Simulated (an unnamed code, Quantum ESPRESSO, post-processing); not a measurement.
# Calculated records

### Ga chain with one Si atom in line: ballistic transmission

The cell holds 11 atoms: 10 Ga and 1 Si. Its edges and angles: a = 7.500 Å, b = 7.500 Å, c = 27.684 Å, α = 90.0°, β = 90.0°, γ = 90.0°. Regions: left lead, 5 atoms (5 Ga); channel, 1 atom (1 Si); right lead, 5 atoms (5 Ga). Vacuum lies along a and b. The structure is stacked along c, and the current runs across the ab planes.

```yaml
method: plane-wave DFT, PBE, GBRV ultrasoft pseudopotentials (and 3 further levels or steps)
program: Quantum ESPRESSO 7.5, the unnamed code and post-processing
settings_of_one_run: cutoff 34 Ry, smearing, Marzari-Vanderbilt smearing, smearing width 0.01 Ry, SCF threshold 1.00e-7 Ry, gbrv-pbe-1.5 potentials, 1×1×3 k-mesh, mpi ranks 2, pools 1, omp threads 1
notes: the unnamed code finds a step of 26 meV across the lead’s period inside the junction cell: the lead is too short to be bulk-like, which bears on both codes. pwcond’s lead, cut out of the junction cell, has fewer channels than the unnamed code’s near 1.3 eV, so its T is in doubt there. The geometry is as built, not relaxed, and the leads are short.
conductance_from_t_at_the_fermi_level_a_cell: 2.38 G₀
lead_channels_per_spin: 3.00
the_same_conductance_by_dft: 2.30 G₀
```

The junction conducts 2.38 G₀ a cell at the Fermi level (PBE, GBRV ultrasoft). At the Fermi level the junction passes 79 % of what the leads offer.

Wall times in the study that this comes from, which may hold more runs than are used here (PBE, Ga10Si, 11 atoms), on shared hosts:

| program | run | k-mesh | cutoff | hardware | wall time |
| --- | --- | --- | --- | --- | --- |
| unnamed code | SCF and transmission | 1×1×4 | 420 eV | 2 threads of Arm Neoverse V2 | 51 s |

Each time is that of one step. Some steps read the files of earlier runs, which need not all be listed here.

[Logs are printed without paths, hosts, clocks, repeated set-up lines and the standing remarks that a program may print on its own settings, such as how far it seeks lower states.]

[Hosts, paths, dates, database ids (printed as entryN), source tags and the programs' standing remarks are cut or masked in the printed files.]

[Maps of the electrostatic potential energy from the unnamed code leave out the sawtooth potential of an applied field or a dipole correction, so their vacuum need not be flat; planar profiles and work functions include it.]
